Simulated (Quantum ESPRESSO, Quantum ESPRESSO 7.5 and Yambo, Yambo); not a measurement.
## Excitons of BP (honeycomb monolayer): kernels and approximations

Aim: the absorption spectrum of BP (honeycomb monolayer) with electron-hole interaction, and what each part of the kernel does.

Calculated with Quantum ESPRESSO 7.5 and Yambo 5.3.0; PBE and many-body steps on it, plane waves.

### Step 1. Set-up

The cell holds 2 atoms: 1 B and 1 P. Its edges and angles: a = 3.213 Å, b = 3.213 Å, c = 14.000 Å, α = 90.0°, β = 90.0°, γ = 120.0°. Vacuum lies along c.

The structure was relaxed with PBE. The runs that relaxed it are not among those shown.

### Step 2. Empty states on the mesh, 9×9×1 mesh, 62 bands

This step: Quantum ESPRESSO 7.5; DFT, PBE, plane waves, norm-conserving pseudopotentials.

The sums over transitions need many empty states on a uniform mesh; this step solves for them.

Input file pw.in:

```
&control
  calculation = 'nscf'
  prefix = 'x'
  outdir = 'o'
  pseudo_dir = 'pseudo'
/
&system
  ibrav = 0
  nat = 2
  ntyp = 2
  ecutwfc = 68.0
  nbnd = 62
  force_symmorphic = .true.
/
&electrons
  conv_thr = 1e-9
  electron_maxstep = 80
  diago_full_acc = .true.
  diago_thr_init = 5e-6
/
ATOMIC_SPECIES
  B 10.81 B.upf
  P 30.974 P.upf
CELL_PARAMETERS angstrom
  3.2129855102 -0.0000000000 0.0000000000
  -1.6064927551 2.7825270738 0.0000000000
  0.0000000000 0.0000000000 14.0000000000
ATOMIC_POSITIONS crystal
  B 0.3333333333 0.6666666667 0.5000000000
  P 0.6666666667 0.3333333333 0.5000000000
K_POINTS automatic
  9 9 1 0 0 0
```

Run with:

```sh
$ OMP_NUM_THREADS=1 mpirun -n 4 pw.x -nk 4 -in pw.in > pw.out
```

The log of the run:

```text
Program PWSCF v.7.5 starts

     This program is part of the open-source Quantum ESPRESSO suite
     for quantum simulation of materials; please cite
         "P. Giannozzi et al., J. Phys.:Condens. Matter 21 395502 (2009);
         "P. Giannozzi et al., J. Phys.:Condens. Matter 29 465901 (2017);
         "P. Giannozzi et al., J. Chem. Phys. 152 154105 (2020);
     in publications or presentations arising from this work. More details at

     Atomic positions and unit cell read from directory:
     o/x.save/

     Message from routine setup:
[...]
k = 0.0000 0.2566 0.0000 (  7980 PWs)   bands (ev):

[...]
23.6158  24.4088  25.6659  25.7588  26.0334  26.4450  26.5627  26.6551
    26.8813  27.4378  27.6189  27.7562  27.8502  27.8818  28.9689  29.4328
    30.0765  30.1957  30.4472  30.5058  30.8546  31.8124

          k = 0.0000 0.3849 0.0000 (  7982 PWs)   bands (ev):

     [... further k-points ...]

     highest occupied, lowest unoccupied level (ev):    -2.4907   -1.5921

     XML data file, pseudopotentials, collected wavefunctions

=------------------------------------------------------------------------------=
   JOB DONE.
=------------------------------------------------------------------------------=
```

The job ended after 11 s (4 MPI ranks of Arm Neoverse V1, shared host; peak memory 0.41 GiB; 46 s of CPU time).

Numbers from this step:

- gap: 0.8986 eV
- k of the valence top: 0.3333, 0.3333, 0
- k of the conduction bottom: 0.3333, 0.3333, 0
- least direct gap: 0.8986 eV
- k points computed: 12
- lowest point of the top converged band, above the valence top: 32.21 eV

On this mesh the gap is 0.899 eV.

The density comes from a self-consistent run that is not shown.

### Step 3. Conversion and set-up

This step: Yambo 5.3.0; conversion and set-up on PBE, plane waves, norm-conserving pseudopotentials.

The states are converted to the many-body program's format and the q mesh is built.

Run with:

```sh
$ (cd o/x.save; p2y > p2y.log; mv SAVE ../..); yambo > setup.log
```

The log of the run:

```text
 Yambo, version 5.3.0

 [02] CORE Variables Setup
 =========================

  [02.01] Unit cells
  ==================

  Cell kind             :  HCP
  Atoms in the cell     :  B  P
  number of B  atoms    :  1
  number of P  atoms    :  1

  List of atomic masses
  Mass of B     :  10.81000
  Mass of P     :  30.97400

  List of atomic coordinates    : [cc]
  B1       : -0.30358E-09   3.5055       13.228      order 1
  P1       :   3.03583   1.75274  13.22808  order 2

  Alat factors          :   6.07166   5.25821  26.45617 [a.u.]
  Direct lattice volume :  844.6423 [a.u.]
[...]
K/Q-points units:
 rlu = crystal or reduced units; cc = cartesian coordinates; iku = interal k-units

 Q [ 1]         [rlu]:  0.000000  0.000000  0.000000
 Q [ 2]         [rlu]: -0.83707E-18  0.11111       0.0000
 Q [ 3]         [rlu]: -0.16741E-17  0.22222       0.0000
[...]
Q [ 8]         [rlu]:  0.111111  0.333333  0.000000
 Q [ 9]         [rlu]:  0.111111  0.444444  0.000000
 Q [10]         [rlu]:  0.222222  0.222222  0.000000
 Q [11]         [rlu]:  0.222222  0.333333  0.000000
 Q [12]         [rlu]:  0.333333  0.333333  0.000000

  [03.01] X indexes
  =================

   [03.01.01] Sigma indexes
   ========================

 [06] Game Over & Game summary
```

### Step 4. Screening and self-energy, 9×9×1 mesh, 62 bands, screening to 129.3 eV

Now the one-shot GW correction: screening in the RPA, then the self-energy of the levels asked for.

This step: G0W0 on PBE, plane waves, norm-conserving pseudopotentials.

Input file gw1.in:

```
HF_and_locXC
gw0
dyson
ppa
em1d
rim_cut
rim_w
RandQpts= 3000000
RandGvec= 100 RL
CUTGeo= "slab z"
RandGvecW= 9 RL
EXXRLvcs= 68 Ry
VXCRLvcs= 272 Ry
Chimod= "HARTREE"
% BndsRnXp
 1 | 62 |
%
NGsBlkXp= 9.5 Ry
% LongDrXp
 1 | 1 | 0 |
%
% GbndRnge
 1 | 62 |
%
DysSolver= "n"
ExtendOut
PPAPntXp= 27.21138 eV
% QPkrange
 1 | 12 | 3 | 7 |
%
```

Run with:

```sh
$ OMP_NUM_THREADS=1 mpirun -n 4 yambo -F gw1.in -J gw1 -C gw1 > gw1.log
```

The log of the run:

```text
 Yambo, version 5.3.0

 [02] CORE Variables Setup
 =========================

  [... cell, symmetries and grids as in the set-up ...]

  [02.05] Energies & Occupations
  ==============================

  [X] === General ===
  [X] Electronic Temperature                        :  0.000000  0.000000 [eV K]
  [X] Bosonic    Temperature                        :  0.000000  0.000000 [eV K]
  [X] Finite Temperature mode                       : no
  [X] El. density                                   :  0.63917E+23 [cm-3]
[...]
Sc bands terminator                              : no
  Sx RL components                                 :   7923

  QP @ state[ 1 ] K range                          :   1  12
  QP @ state[ 1 ] b range                          :   3   7
  GF energies kind                                 : Perdew, Burke & Ernzerhof(X)+Perdew, Burke & Ernzerhof(C)
  GF WF`s kind                                     : Perdew, Burke & Ernzerhof(X)+Perdew, Burke & Ernzerhof(C)
  Xs energies kind                                 : Perdew, Burke & Ernzerhof(X)+Perdew, Burke & Ernzerhof(C)
  Xs WF`s kind                                     : Perdew, Burke & Ernzerhof(X)+Perdew, Burke & Ernzerhof(C)

 [14] Game Over & Game summary
```

Numbers from this step:

```yaml
g0w0_gap_on_the_mesh: 1.934 eV
starting_gap_on_the_mesh: 0.8986 eV
k_of_the_valence_top: 0.3333, 0.3333, 0
k_of_the_conduction_bottom: 0.3333, 0.3333, 0
least_direct_g0w0_gap_on_the_computed_points: 1.934 eV
```

The gap on the mesh goes from 0.90 eV to 1.93 eV, a correction of +1.04 eV.

The gap opens by 1.036 eV; the next steps shift the empty bands rigidly by 1.036 eV.

### Step 5. Excitons

Light makes an electron and a hole together. The Bethe-Salpeter equation adds their screened attraction and their exchange, in a window of bands around the gap.

This step: Bethe-Salpeter equation on PBE with a scissors shift, plane waves, norm-conserving pseudopotentials.

Input file bse2.in:

```
optics
bss
bse
em1s
dipoles
rim_cut
rim_w
RandQpts= 3000000
RandGvec= 100 RL
CUTGeo= "slab z"
RandGvecW= 9 RL
Chimod= "HARTREE"
BSKmod= "SEX"
BSEmod= "resonant"
BSSmod= "d"
BSENGexx= 30 Ry
BSENGBlk= 6 Ry
% BSEQptR
 1 | 1 |
%
% BSEBands
 2 | 7 |
%
% BEnRange
 0 | 7 | eV
%
% BDmRange
 0.1 | 0.1 | eV
%
BEnSteps= 141
% BLongDir
 1 | 0 | 0 |
%
% BndsRnXs
 1 | 31 |
%
NGsBlkXs= 6 Ry
% LongDrXs
 1 | 1 | 0 |
%
% KfnQP_E
 1.036 | 1.0 | 1.0 |
%
WRbsWF
```

Run with:

```sh
$ OMP_NUM_THREADS=1 mpirun -n 4 yambo -F bse2.in -J bse2 -C bse2 > bse2.log
```

The log of the run:

```text
 Yambo, version 5.3.0

 [02] CORE Variables Setup
 =========================

  [... cell, symmetries and grids as in the set-up ...]

  [02.05] Energies & Occupations
  ==============================

  [X] === General ===
  [X] Electronic Temperature                        :  0.000000  0.000000 [eV K]
  [X] Bosonic    Temperature                        :  0.000000  0.000000 [eV K]
  [X] Finite Temperature mode                       : no
  [X] El. density                                   :  0.63917E+23 [cm-3]
  [X] Fermi Level                                   : -2.490658 [eV]

  [X] === Gaps and Widths ===
  [X] Conduction Band Min                           :  0.898579 [eV]
  [X] Valence Band Max                              :  0.000000 [eV]
  [X] Filled Bands                                  :   4
  [X] Empty Bands                                   :    5   62
  [X] Direct Gap                                    :  0.898579 [eV]
  [X] Direct Gap localized at k                     :  12
  [X] Indirect Gap                                  :  0.898579 [eV]
  [X] Indirect Gap between kpts                     :  12  12
  [X] Last valence band width                       :  2.750290 [eV]
  [X] 1st conduction band width                     :  3.404666 [eV]

 [03] Transferred momenta grid and indexing
 ==========================================

 [BZ sampling] Q-grid is User defined and/or read from the database

 IBZ Q-points                                      :  12
 BZ  Q-points                                      :   81

 K/Q-points units:
 rlu = crystal or reduced units; cc = cartesian coordinates; iku = interal k-units

 Q [ 1]         [rlu]:  0.000000  0.000000  0.000000
 Q [ 2]         [rlu]: -0.83707E-18  0.11111       0.0000
 Q [ 3]         [rlu]: -0.16741E-17  0.22222       0.0000
 Q [ 4]         [rlu]: -0.25112E-17  0.33333       0.0000
 Q [ 5]         [rlu]: -0.33483E-17  0.44444       0.0000
 Q [ 6]         [rlu]:  0.111111  0.111111  0.000000
 Q [ 7]         [rlu]:  0.111111  0.222222  0.000000
 Q [ 8]         [rlu]:  0.111111  0.333333  0.000000
 Q [ 9]         [rlu]:  0.111111  0.444444  0.000000
 Q [10]         [rlu]:  0.222222  0.222222  0.000000
 Q [11]         [rlu]:  0.222222  0.333333  0.000000
 Q [12]         [rlu]:  0.333333  0.333333  0.000000

  [03.01] X + BSE indexes
  =======================

   [03.01.01] Sigma indexes
   ========================

 [04] Coloumb potential Random Integration (RIM)
 ===============================================

 Performing RIM of v_slab

  [04.01] RIM initialization
  ==========================

  * Diagonal components only detected *

  8 x (sBL volume)        :  0.029005 [a.u.]
  sBZ random points       :  3000000
  Points outside the sBZ  :  24001124
  RL volume               :  0.293675 [a.u.]
  Integrated volume       :  0.293661 [a.u.]

  [04.02] RIM integrals
  =====================

  Gamma point sphere radius             :  0.031175 [a.u.]
  Points outside the sphere             :  2398760
  [Int_sBZ(q=0) 1/q^2]*(Vol_sBZ)^(-1/3) =:  7.241920
                                 should be <:  7.795600

  Summary of Coulomb integrals for non-metallic bands |Q|[au] RIM/Bare

  Q [1] 0.100000E-4 0.928975 * Q [2] 0.132770 0.899215
  Q [6] 0.229964 0.987877 * Q [3] 0.265539 0.999049
  Q [7] 0.351276 1.008890 * Q [4] 0.398309 1.009723
  Q [10] 0.459928 1.009142 * Q [8] 0.478708 1.008838
  Q [5] 0.531079 1.007832 * Q [11] 0.578730 1.006894
  Q [9] 0.608427 1.006371 * Q [12] 0.689892 1.005094
  Non-periodic chartesian directions : none
  Optical renormalization            :  26.45617 [au]
  Polarizability dimension           : length

 [05] Coloumb potential CutOffslab
 =================================

 Cut directionsZ
 Slab Cutoff:Z
 Symmetry test passed : yes

 [WARNING] [Xs] User bands 1-31 break level degeneracy

 [06] External/Internal QP corrections
 =====================================

 [QP_apply] Action to be applied: USER defined scissor

  [06.01]  QP corrections report
  ==============================

[...]
[WR./bse2//ndb.em1s]------------------------------------------------------------
  Brillouin Zone Q/K grids (IBZ/BZ)                :   12   81   12   81
  RL vectors                                       :  10053 [WF]
  Coulomb cutoff potential                         : slab z
  Electronic Temperature                           :  0.000000 [K]
  Bosonic    Temperature                           :  0.000000 [K]
  Static diel. fun.  energies                      : Perdew, Burke & Ernzerhof(X)+Perdew, Burke & Ernzerhof(C)
  wavefunctions                                    : Perdew, Burke & Ernzerhof(X)+Perdew, Burke & Ernzerhof(C)
  Global Gauge                                     : length
  X matrix size                                    :  243
  X band range                                     :   1  31
  X e/h energy range                               : -1.000000 -1.000000 [eV]
  X Time ordering                                  : T
  X Hxc Kernel                                     : HARTREE
  X Drude frequency                                :  0.000000  0.000000
  X poles                                          :  100.0000 [o/o]
  RL vectors in the sum                            :  10053
  [r,Vnl] included                                 : yes
  Field direction                                  :  0.707107E-5  0.707107E-5   0.00000
  BZ energy Double Grid                            : no
  BZ energy DbGd points                            : 0
  BZ Q point size factor                           : -1.000000
  X Optical Averaged directions                    : none

 [09] Bethe Salpeter Equation driver
 ===================================

 [WARNING] Coulomb cutoff at q=0. Default/Suggested Lkind= bar

  [09.01] Bethe Salpeter Equation @q1
  ===================================

   [09.01.01] Transition pre-analysis @q1
   ======================================

   [09.01.02] Transition Groups build-up @q1
   =========================================

   [BSK] Transition groups (total):  24
   [BSK] Size (resonant):   729
   [BSK]         (total):   729
   [BSK] N. of matrices :  1

   [09.01.03] Loading Dipoles @q1
   ==============================

   [09.01.04] Independent Particles properties @q1
   ===============================================

   Optical renormalization       :  26.45617 [a.u.]
   Polarizability dimension      : length

   ==========================================================

   [BSE] Exchange components :  2363
   [BSE] Correlation components :   243   715

    [09.01.05.01] RIM-W interpolation
    =================================

    [WARNING] RIM-W works only for 2D semiconductors with slab cutoff
    Found compatible q grid: 2D
    q_min[ 1 ]:  0.11111      0.97855E-12   0.0000     [rlu]
     0.111111  0.055556  0.000000 [iku]
    q_min[ 2 ]:  0.83707E-18  0.11111       0.0000     [rlu]
     0.83707E-18  0.11111       0.0000     [iku]
    G-vectors :   9
    G-vectors loaded:   61
    Number of interpolated frequencies:  1

    Evaluating coefficients q = 0

    [09.01.05.02] RIM-W integrals
    =============================

    8 x (sBL volume)        :  0.029005 [a.u.]
    sBZ random points       :  3000000
    Points outside the sBZ  :  24001124
    RL volume               :  0.293675 [a.u.]
    Integrated volume       :  0.293661 [a.u.]

    [09.01.05.03] RIM integrals
    ===========================

    Comparison between head Wc = W - v averages: < Wc > [au] RIM-W/RIM

     < -Wc [Q = 1] > 0.282352E-1 0.453208E-4 * < -Wc [Q = 2] > 0.004777 0.004656
     < -Wc [Q = 3] > 0.944219E-3 0.925678E-3 * < -Wc [Q = 4] > 0.321985E-3 0.318255E-3
     < -Wc [Q = 5] > 0.144293E-3 0.143205E-3 * < -Wc [Q = 6] > 0.001355 0.001322
     < -Wc [Q = 7] > 0.450621E-3 0.444174E-3 * < -Wc [Q = 8] > 0.193143E-3 0.191490E-3
     < -Wc [Q = 9] > 0.978388E-4 0.972955E-4 * < -Wc [Q = 10] > 0.215116E-3 0.213071E-3
     < -Wc [Q = 11] > 0.113037E-3 0.112378E-3 * < -Wc [Q = 12] > 0.681118E-4 0.678464E-4

    Comparison between head Wc = W - v averages: < Wc > [au] RIM-W/RIM

     < -Wc [G = 1,G`=0] > 0.282352E-1 0.453208E-4 * < -Wc [G = 2,G`=0] >-0.001298 0.000000
     < -Wc [G = 3,G`=0] >-0.001298 0.000000 * < -Wc [G = 4,G`=0] > 0.735524E-4  0.00000
     < -Wc [G = 5,G`=0] > 0.735524E-4  0.00000 * < -Wc [G = 6,G`=0] >-0.296690E-4  0.00000
     < -Wc [G = 7,G`=0] >-0.296690E-4  0.00000 * < -Wc [G = 8,G`=0] >-0.301905E-5  0.00000
     < -Wc [G = 9,G`=0] >-0.301905E-5  0.00000

    [09.01.05.04] Screened interaction header I/O
    =============================================

    [09.01.05.05] Main kernel loop
    ==============================

    [09.01.05.06] Wave-Function Phases
    ==================================

    [BSE] WF phases found       :  86.57407 [o/o]

   [09.01.06] BSE solver(s) @q1
   ============================

   [09.01.07] Diago Solver @q1
   ===========================

 [12] Game Over & Game summary
```

Numbers from this step:

```
transitions in the window                                      : 729
direct gap of the transition levels                            : 1.935 eV
lowest state                                                   : 1.123 eV
first strong exciton (over a fiftieth of the strongest listed) : 1.123 eV
binding of the lowest state below the direct gap               : 0.8119 eV
```

The lowest state lies at 1.123 eV, 0.812 eV under the direct gap.

Lines within 3 meV are set at the lowest of them, and the highest group, which the list may cut short, is left out. Lines of the exciton spectrum (strongest = 100):

```
position (eV)  lines merged  strength, relative
        1.123             2                 100
        2.388             2                  78
        2.432             1                 0.0
        2.507             2                  12
        2.547             2                 0.0
        2.601             3                 1.5
        2.615             2                 0.0
        2.638             2                 0.9
        2.646             1                 0.0
        2.653             2                 0.0
        2.666             1                 0.0
        3.306             2                 9.3
        3.363             1                 0.0
```

The Im polarisability of the sheet has structure finer than the step of the table below, so its rows give means over 0.2 eV, whole bins alone (the curve runs from 0 to 7 eV). Peaks (eV: height): BSE 1.10: 38.8, 2.40: 33.9, 6.35: 32.3; no electron-hole interaction 1.95: 34.6, 3.35: 34.3, 4.15: 8.28.

Sheet polarisability (bohr); field along x; broadening 0.1 eV; transition window only. Limits: finite bands, cutoff and mesh; exciton not shown settled in the k mesh. The Im polarisability of the sheet by photon energy; means over each step:

```
photon energy (eV)    BSE  no electron-hole interaction
               0.2  0.572                         0.169
               0.4  0.890                         0.208
               0.6   1.62                         0.263
               0.8   4.05                         0.348
               1.0   19.1                         0.489
               1.2   26.0                         0.754
               1.4   5.63                          1.35
               1.6   2.40                          3.28
               1.8   1.95                          15.0
               2.0   2.89                          23.9
               2.2   9.25                          5.26
               2.4   27.4                          2.07
               2.6   10.6                          1.47
               2.8   3.04                          1.67
               3.0   1.68                          3.08
               3.2   2.75                          11.8
               3.4   2.70                          27.3
               3.6  0.854                          7.19
               3.8  0.522                          2.78
               4.0  0.455                          4.08
               4.2  0.645                          5.93
               4.4   1.49                          1.62
               4.6  0.703                         0.791
               4.8  0.432                         0.637
               5.0  0.481                         0.942
               5.2  0.494                          2.77
               5.4  0.625                          1.36
               5.6  0.993                         0.606
               5.8   1.77                         0.744
               6.0   4.83                         0.470
               6.2   18.0                         0.402
               6.4   24.2                         0.475
               6.6   7.04                         0.650
               6.8   2.59                          1.21
```

(Continued in part 2 of 4.)

[Paths, hosts, dates, memory and timing lines, banners, echoed tables and standing remarks are left out of the program output.]

[Logs are printed without paths, hosts, clocks, repeated set-up lines and the standing remarks that a program may print on its own settings, such as how far it seeks lower states.]

[Runs of the session that timed out or met a known fault of the program may be left out.]

[Hosts, paths, dates, database ids (printed as entryN), source tags and the programs' standing remarks are cut or masked in the printed files.]
